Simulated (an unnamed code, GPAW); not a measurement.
## ethene-1,2-dithiol between two Al chains: current against bias, fitted and tested on a withheld row

System: ethene-1,2-dithiol between two Al chains, 14 Al, 2 S, 2 H and 2 C in the cell. Cell as run: a = 9.336, b = 9.000, c = 37.842 Å, angles 90.0, 90.0, 90.0°, 20 atoms.

Method: unnamed-code plane waves; relaxation of the junction with the lead ends held; PAW set soft_1; GPAW LCAO, PAW setups; Landauer transmission from Green's functions with principal layers (ASE), zero bias (GPAW 26.7.0). Settings shared by all rows: DZP basis, PBE, grid spacing 0.2 Å, smearing width 0.1 eV, energies (-2, 2, 0.025) eV, broadening 0.0001 eV, 1×1×2 SCF mesh, 12 k-points along the leads, period 9.6 Å, temperature 300 K. Semilocal functionals put molecular levels too near the Fermi level, so such conductances usually come out too high, and chain electrodes have a sharper density of states than real ones. The currents use the zero-bias T(E) throughout, which holds only while the bias is small against the distance to the nearest feature.

Current through one cell, from the zero-bias transmission. not self-consistent under bias; the bias window is split evenly.

The table, with one value held back:

```
bias (V)  current (μA)
     0.1         0.334
     0.2         0.658
     0.5         1.517
       1         2.756
     1.5             ?
       2         5.143
```

Q: Fit the rows given and predict the current at bias = 1.5 V.

**Law.** With a transmission fixed at zero bias and a window split evenly, the current is odd in the bias: the first term is the conductance and the next ones follow the change of the transmission across the window. In symbols, I = c1 V + c3 V³ + c5 V⁵, with current in μA.

**Fit.** Least squares on 5 rows gives c1 = 3.19581, c3 = -0.53751 and c5 = 0.095361.

```
bias (V)  computed     fit  computed − fit
     0.1     0.334  0.3190          0.0150
     0.2     0.658  0.6349          0.0231
     0.5     1.517  1.5337         -0.0167
       1     2.756  2.7537          0.0023
       2     5.143  5.1431         -0.0001
```

In this fit the linear term is a conductance of 0.0412 G₀ (G₀ = 77.48 μS).

**Prediction.** At bias = 1.5 V the law predicts 3.7038 μA. The computed value is 4.021 μA, 0.3172 above the prediction (8.6 % of it). The row lies between fitted rows, so this is an interpolation. The miss is 22 times the rms residual of the fit, 0.0144.

So the prediction fails: the law follows the fitted rows but not this one.

Run time: 1.7 min on 1 thread of Arm Neoverse V1, shared host (GPAW, transmission, PBE, LCAO, Al7HCS, 20 atoms, k-mesh 1×1×2, basis dzp, transverse mesh 1×1).

[Logs are printed without paths, hosts, clocks, repeated set-up lines and the standing remarks that a program may print on its own settings, such as how far it seeks lower states.]

[Hosts, paths, dates, database ids (printed as entryN), source tags and the programs' standing remarks are cut or masked in the printed files.]
